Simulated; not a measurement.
Entries from a set of simulations; values are calculated unless marked as measured.

## Relaxing random alloy of the hcp Ru-Mo line, x = 0.125 (64 atoms)

The cell holds 64 atoms: 56 Ru and 8 Mo. Its edges and angles: a = 10.962 Å, b = 10.960 Å, c = 8.626 Å, α = 90.0°, β = 90.0°, γ = 120.0°. It derives from Ru (hcp Ru-Mo) and Mo, repeated 4×4×2. hcp Ru-Mo: 64 atoms, 8 of 64 Ru sites given to Mo at random, cell and internal coordinates interpolated linearly between the end members (Vegard's rule), displaced by a Gaussian of 0.02 Å. Lattice constants are starting values near those of PBE; then relaxed.

| Quantity | Value |
| --- | --- |
| method | Kohn-Sham DFT, PBE, PAW (set soft_2), plane waves (and 2 further levels or steps) |
| program | unnamed code |
| settings of one run | cutoff 420 eV, 2×2×2 k-mesh, Fermi-Dirac occupations, smearing width 0.1 eV, threads 5, repeats 1×1×1, PAW set soft 2 |
| cost | 6 runs, 66 s in all on 1 × NVIDIA H100 80GB HBM3 with 5 threads of AMD EPYC 7R13 (Zen 3), shared host (the runs of this entry) |
| notes | 180 levels are partly filled, by over 2 % (on the run’s k-points), as in a metal. The host structure and its lattice constant were typed by rule, without a check against the phase diagram. |
| energy change in the relaxation | -13.24 meV/atom |
| r.m.s. displacement | 0.042 Å |
| largest displacement | 0.093 Å |
| free energy per atom | -5763.3840 eV/atom |
| density | 11.89 g/cm³ |
| pressure | -0.008266 GPa |
| r.m.s. force component | 0.00207 eV/Å |
| wall time of the 6 DFT runs | 66 s |

Relaxation lowers the energy by 13.2 meV/atom and moves atoms by 0.042 Å r.m.s.; the r.m.s. force component goes from 0.34 to 0.0021 eV/Å. Displacements are taken in the final cell, so they leave out its strain. By the final cutoffs no bond was broken or made. The cell grew by 1.0 % in volume.

[Hosts, paths, dates, database ids (printed as entryN), source tags and the programs' standing remarks are cut or masked in the printed files.]
